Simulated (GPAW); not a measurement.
# Work function of honeycomb SnS monolayer at several levels

Aim: the work function of both faces of honeycomb SnS monolayer, and its spread over functionals and bases. Where a layer proves gapped, the work function hangs on where the smearing puts the Fermi level, and the band edges take its place.

Program: GPAW 26.7.0. Level of theory: GPAW, PAW setups; layer in a repeated cell with vacuum, relaxation of atoms and in-plane cell, in the first sound run; inputs show where later runs differ. Results are calculated unless marked as measured.

This is a report of a sequence of runs, with most program output left out.

## (1) The structure

The cell holds 2 atoms: 1 S and 1 Sn. Cell: a = 3.750 Å, b = 3.750 Å, c = 19.460 Å, α = 90.0°, β = 90.0°, γ = 120.0°. Vacuum lies along c.

## (2) Relaxing the atoms

The atoms are relaxed first, since the surface dipole, and with it the work function, follows the positions of the outer layers.

File run.py:

```python
import json
import numpy as np
from ase import Atoms
from ase.filters import FrechetCellFilter
from ase.optimize import BFGS
from gpaw import GPAW, PW

slab = Atoms(
    ['S', 'Sn'],
    positions=[
        [1.87500, 1.08253, 9.00000],
        [-0.00000, 2.16506, 10.46000]],
    cell=[[3.75, 0.0, 0.0], [-1.875, 3.2476, 0.0], [0.0, 0.0, 19.46]],
    pbc=[True, True, True])

slab.calc = GPAW(mode=PW(600), xc='PBE', kpts={'size': (9, 9, 1), 'gamma': True},
                 occupations={'name': 'fermi-dirac', 'width': 0.05}, nbands='200%',
                 convergence={'density': 1e-05}, maxiter=200,
                 symmetry={'tolerance': 1e-3}, txt='slab.txt')
result = {}
# The in-plane cell is free; stress needs a cell that repeats along all three vectors
path = []
opt = BFGS(FrechetCellFilter(slab, mask=[1, 1, 0, 0, 0, 1]), maxstep=0.2)
opt.attach(lambda: path.append((slab.get_potential_energy(), slab.positions.tolist(), slab.get_forces().tolist())))
result['relaxed'] = bool(opt.run(fmax=0.02, steps=45))
result['path'] = path
result['cell'] = slab.cell.tolist()
print('in-plane lattice', slab.cell.cellpar().round(4)[[0, 1, 5]])
energy = slab.get_potential_energy()
fermi = slab.calc.get_fermi_level()
v = slab.calc.get_electrostatic_potential().mean((0, 1)) - fermi
n = slab.calc.get_pseudo_density().mean((0, 1))
L = slab.cell[2, 2]
z = np.arange(len(v)) * L / len(v)
low, high = slab.positions[:, 2].min(), slab.positions[:, 2].max()
below, above = np.interp([low - 6.8, high + 6.8], z, v)
slopes = [np.interp(x, z, np.gradient(v, z)) for x in (low - 6.8, high + 6.8)]
eps = np.array([[slab.calc.get_eigenvalues(k, s) for k in range(len(slab.calc.get_ibz_k_points()))]
                for s in range(slab.calc.get_number_of_spins())]) - fermi
top, bottom = eps[eps < 0].max(), eps[eps > 0].min()
dipole = slab.get_dipole_moment()[2]
print(f'energy {energy:.4f} eV, Fermi level {fermi:.4f} eV, dipole {dipole:.5f} e A')
print(f'potential 6.8 A off the faces, from the Fermi level: lower {below:.4f} eV, upper {above:.4f} eV')
print(f'slope of the potential there: lower {slopes[0]:.5f}, upper {slopes[1]:.5f} eV/A')
print(f'nearest levels on the mesh: {top:.4f} and {bottom:.4f} eV')
print('magnetic moment', round(slab.get_magnetic_moment(), 3))
result.update(energy=energy, fermi=fermi, dipole=dipole, below=below, above=above, slopes=slopes, edges=[top, bottom],
              z=z.tolist(), v=v.tolist(), n=n.tolist(), positions=slab.positions.tolist(),
              forces=slab.get_forces(apply_constraint=False).tolist(), moments=slab.get_magnetic_moments().tolist())
json.dump(result, open('result.json', 'w'))
```

Launch:

```sh
> OMP_NUM_THREADS=1 OPENBLAS_NUM_THREADS=1 python run.py
```

The job ended after 29 s (1 thread of Intel Xeon at 2.60GHz (Ice Lake), shared host; peak memory 0.27 GiB).

This step gave:

```
dipole along the normal                    : 0.09522 e·Å
levels nearest the Fermi level on the mesh : -1.158, 1.171 eV from the Fermi level
```

The electrostatic potential energy of an electron (without an applied field's), less the Fermi level, planar mean by z:

```
z (Å)  electrostatic potential energy of an electron (without an applied field's), less the Fermi level, planar mean (eV)
    0                                                                                                                4.92
    1                                                                                                                4.99
    2                                                                                                                5.07
    3                                                                                                                5.14
    4                                                                                                                5.21
    5                                                                                                                5.28
    6                                                                                                                5.35
    7                                                                                                                5.35
    8                                                                                                                3.80
    9                                                                                                               -12.9
   10                                                                                                               -9.16
   11                                                                                                               -6.28
   12                                                                                                                3.42
   13                                                                                                                4.38
   14                                                                                                                4.52
   15                                                                                                                4.60
   16                                                                                                                4.67
   17                                                                                                                4.74
   18                                                                                                                4.81
   19                                                                                                                4.89
```

Pseudo valence density, planar mean against z:

z (Å), pseudo valence density, planar mean (e/Å³) and a bar from the least value:
```
     0.00       0.00 
     0.52       0.00 
     1.04       0.00 
     1.56       0.00 
     2.08       0.00 
     2.61       0.00 
     3.13       0.00 
     3.65       0.00 
     4.17       0.00 
     4.69       0.00 
     5.21       0.00 
     5.73       0.00 
     6.25       0.00 
     6.78       0.00 
     7.30       0.01 
     7.82       0.05 #
     8.34       0.20 #####
     8.86       0.30 ########
     9.38       0.38 ##########
     9.90       0.45 ###########
    10.43       1.18 ##############################
    10.95       0.42 ###########
    11.47       0.11 ###
    11.99       0.03 #
    12.51       0.01 
    13.03       0.00 
    13.55       0.00 
    14.07       0.00 
    14.60       0.00 
    15.12       0.00 
    15.64       0.00 
    16.16       0.00 
    16.68       0.00 
    17.20       0.00 
    17.72       0.00 
    18.24       0.00 
    18.77       0.00 
    19.29       0.00
```

The starting forces already met the threshold, so no step was taken. The largest force left on a free atom is 0.0060 eV/Å.

## (3) Plane waves, PBE

The work function is the vacuum plateau of the electrostatic potential less the Fermi level; a dipole layer lets the two faces have plateaus of their own.

This step: GPAW, PAW setups; slab in vacuum (GPAW 26.7.0).

run.py, as its differences from that of step 2:

```diff
@@ -3,4 +3,2 @@
 from ase import Atoms
-from ase.filters import FrechetCellFilter
-from ase.optimize import BFGS
 from gpaw import GPAW, PW
@@ -11,19 +9,12 @@
         [1.87500, 1.08253, 9.00000],
-        [-0.00000, 2.16506, 10.46000]],
+        [0.00000, 2.16506, 10.46000]],
     cell=[[3.75, 0.0, 0.0], [-1.875, 3.2476, 0.0], [0.0, 0.0, 19.46]],
-    pbc=[True, True, True])
+    pbc=[True, True, False])
 
-slab.calc = GPAW(mode=PW(600), xc='PBE', kpts={'size': (9, 9, 1), 'gamma': True},
+slab.calc = GPAW(mode=PW(400), xc='PBE', kpts={'size': (9, 9, 1), 'gamma': True},
                  occupations={'name': 'fermi-dirac', 'width': 0.05}, nbands='200%',
                  convergence={'density': 1e-05}, maxiter=200,
+                 poissonsolver={'dipolelayer': 'xy'},
                  symmetry={'tolerance': 1e-3}, txt='slab.txt')
 result = {}
-# The in-plane cell is free; stress needs a cell that repeats along all three vectors
-path = []
-opt = BFGS(FrechetCellFilter(slab, mask=[1, 1, 0, 0, 0, 1]), maxstep=0.2)
-opt.attach(lambda: path.append((slab.get_potential_energy(), slab.positions.tolist(), slab.get_forces().tolist())))
-result['relaxed'] = bool(opt.run(fmax=0.02, steps=45))
-result['path'] = path
-result['cell'] = slab.cell.tolist()
-print('in-plane lattice', slab.cell.cellpar().round(4)[[0, 1, 5]])
 energy = slab.get_potential_energy()
```

Elapsed: 15 s, on 1 thread; peak memory 0.19 GiB.

Numbers from this step:

```
dipole along the normal                    : 0.07612 e·Å
levels nearest the Fermi level on the mesh : -1.170, 1.161 eV from the Fermi level
upper work function                        : 4.365 eV
lower work function                        : 5.497 eV
upper ionisation energy                    : 5.535 eV
```

Electrostatic potential energy of an electron (without an applied field's), less the Fermi level, planar mean against z:

z (Å), electrostatic potential energy of an electron (without an applied field's), less the Fermi level, planar mean (eV) and a bar from the least value:
```
        0        4.9 #############################
        1        5.5 ##############################
        2        5.5 ##############################
        3        5.5 ##############################
        4        5.5 ##############################
        5        5.5 ##############################
        6        5.5 ##############################
        7        5.4 ##############################
        8        3.8 ###########################
        9      -12.9 
       10       -9.2 ######
       11       -6.3 ###########
       12        3.4 ###########################
       13        4.3 ############################
       14        4.4 ############################
       15        4.4 ############################
       16        4.4 ############################
       17        4.4 ############################
       18        4.4 ############################
       19        4.4 ############################
```

Pseudo valence density, planar mean against z:

```
z (Å)  pseudo valence density, planar mean (e/Å³)
    5                                      9.8e-6
    6                                      1.9e-4
    7                                     0.00417
    8                                      0.0874
    9                                       0.309
   10                                       0.563
   11                                       0.372
   12                                      0.0344
   13                                     0.00282
   14                                      2.2e-4
   15                                      1.7e-5
```

The layer is gapped, so the Fermi level lies somewhere inside the gap, set by smearing and numerics, and these work functions are no property of the material; the band edges below the vacuum level are. The potential is flat to 3.3e-5 eV/Å where it is read, so the vacuum is wide enough.

## (4) Self-consistent run: xc = "vdW-DF2"

The same geometry under vdW-DF2, to see how far the functional moves the levels against the vacuum (the van der Waals functionals take revPBE setups).

run.py, as its differences from that of step 3:

```diff
@@ -13,3 +13,3 @@
 
-slab.calc = GPAW(mode=PW(400), xc='PBE', kpts={'size': (9, 9, 1), 'gamma': True},
+slab.calc = GPAW(mode=PW(400), xc='vdW-DF2', kpts={'size': (9, 9, 1), 'gamma': True},
                  occupations={'name': 'fermi-dirac', 'width': 0.05}, nbands='200%',
```

Elapsed: 27 s, on 1 thread; peak memory 0.34 GiB.

This step gave:

```
dipole along the normal                    : 0.08921 e·Å
levels nearest the Fermi level on the mesh : -1.336, 1.062 eV from the Fermi level
upper work function                        : 4.437 eV
lower work function                        : 5.763 eV
upper ionisation energy                    : 5.773 eV
```

Electrostatic potential energy of an electron (without an applied field's), less the Fermi level, planar mean against z:

z (Å), electrostatic potential energy of an electron (without an applied field's), less the Fermi level, planar mean (eV) and a bar from the least value:
```
      0.0        5.1 #############################
      0.5        5.8 ##############################
      1.0        5.8 ##############################
      1.5        5.8 ##############################
      2.0        5.8 ##############################
      2.5        5.8 ##############################
      3.0        5.8 ##############################
      3.5        5.8 ##############################
      4.0        5.8 ##############################
      4.5        5.8 ##############################
      5.0        5.8 ##############################
      5.5        5.8 ##############################
      6.0        5.8 ##############################
      6.5        5.7 ##############################
      7.0        5.7 ##############################
      7.5        5.4 #############################
      8.0        4.0 ############################
      8.5       -1.9 ###################
      9.0      -12.9 ####
      9.5       -6.1 ##############
     10.0       -9.4 #########
     10.5      -15.9 
     11.0       -6.5 #############
     11.5        0.8 #######################
     12.0        3.3 ###########################
     12.5        4.1 ############################
     13.0        4.3 ############################
     13.5        4.4 ############################
     14.0        4.4 ############################
     14.5        4.4 ############################
     15.0        4.4 ############################
     15.5        4.4 ############################
     16.0        4.4 ############################
     16.5        4.4 ############################
     17.0        4.4 ############################
     17.5        4.4 ############################
     18.0        4.4 ############################
     18.5        4.4 ############################
     19.0        4.4 ############################
```

The pseudo valence density, planar mean by z:

```
z (Å)  pseudo valence density, planar mean (e/Å³)
 0.00                                           0
 0.43                                           0
 1.08                                           0
 1.51                                           0
 2.16                                           0
 2.59                                           0
 3.03                                           0
 3.68                                           0
 4.11                                      1.2e-6
 4.76                                      6.5e-6
 5.19                                      2.2e-5
 5.62                                      7.5e-5
 6.27                                      5.1e-4
 6.70                                     0.00184
 7.35                                      0.0127
 7.78                                      0.0467
 8.22                                       0.155
 8.87                                       0.299
 9.30                                       0.377
 9.95                                       0.483
10.38                                        1.15
11.03                                       0.332
11.46                                       0.115
11.89                                      0.0433
12.54                                     0.00967
12.97                                     0.00346
13.62                                      7.3e-4
14.05                                      2.5e-4
14.49                                      8.5e-5
15.14                                      1.6e-5
15.57                                      5.7e-6
16.22                                      1.8e-6
16.65                                           0
17.08                                           0
17.73                                           0
18.16                                           0
18.81                                           0
19.24                                           0
```

Force by atom:

```
atom  x (eV/Å)  y (eV/Å)  z (eV/Å)   size
  S1     0.000     0.000    -0.493  0.493
 Sn2     0.000     0.000     0.501  0.501
```

The highest filled level lies 1.34 eV under the Fermi level, so the ionisation energy from the upper face is 4.437 + 1.34 = 5.773 eV, against 5.535 eV in the base run.

## (5) Self-consistent run: xc = "LDA"

The same geometry under LDA, to see how far the functional moves the levels against the vacuum.

run.py, as its differences from that of step 4:

```diff
@@ -13,3 +13,3 @@
 
-slab.calc = GPAW(mode=PW(400), xc='vdW-DF2', kpts={'size': (9, 9, 1), 'gamma': True},
+slab.calc = GPAW(mode=PW(400), xc='LDA', kpts={'size': (9, 9, 1), 'gamma': True},
                  occupations={'name': 'fermi-dirac', 'width': 0.05}, nbands='200%',
```

It took 15 s on 1 thread; peak memory 0.18 GiB.

Numbers from this step:

```
dipole along the normal                    : 0.07484 e·Å
levels nearest the Fermi level on the mesh : -1.150, 1.103 eV from the Fermi level
upper work function                        : 4.604 eV
lower work function                        : 5.717 eV
upper ionisation energy                    : 5.755 eV
```

The highest filled level lies 1.15 eV under the Fermi level, so the ionisation energy from the upper face is 4.604 + 1.15 = 5.755 eV, against 5.535 eV in the base run.

## (6) OptPBE vdW: xc = "optPBE-vdW"

The same geometry under optPBE-vdW, to see how far the functional moves the levels against the vacuum (the van der Waals functionals take revPBE setups).

run.py, as its differences from that of step 5:

```diff
@@ -13,3 +13,3 @@
 
-slab.calc = GPAW(mode=PW(400), xc='LDA', kpts={'size': (9, 9, 1), 'gamma': True},
+slab.calc = GPAW(mode=PW(400), xc='optPBE-vdW', kpts={'size': (9, 9, 1), 'gamma': True},
                  occupations={'name': 'fermi-dirac', 'width': 0.05}, nbands='200%',
```

Run time: 27 s. Hardware: 1 thread; peak memory 0.34 GiB.

Numbers from this step:

- dipole along the normal: 0.08207 e·Å
- levels nearest the Fermi level on the mesh: -1.314, 1.065 eV from the Fermi level
- upper work function: 4.370 eV
- lower work function: 5.590 eV
- upper ionisation energy: 5.684 eV

The highest filled level lies 1.31 eV under the Fermi level, so the ionisation energy from the upper face is 4.370 + 1.31 = 5.684 eV, against 5.535 eV in the base run.

(Continued in part 2 of 2.)

[Logs are printed without paths, hosts, clocks, repeated set-up lines and the standing remarks that a program may print on its own settings, such as how far it seeks lower states.]

[Hosts, paths, dates, database ids (printed as entryN), source tags and the programs' standing remarks are cut or masked in the printed files.]
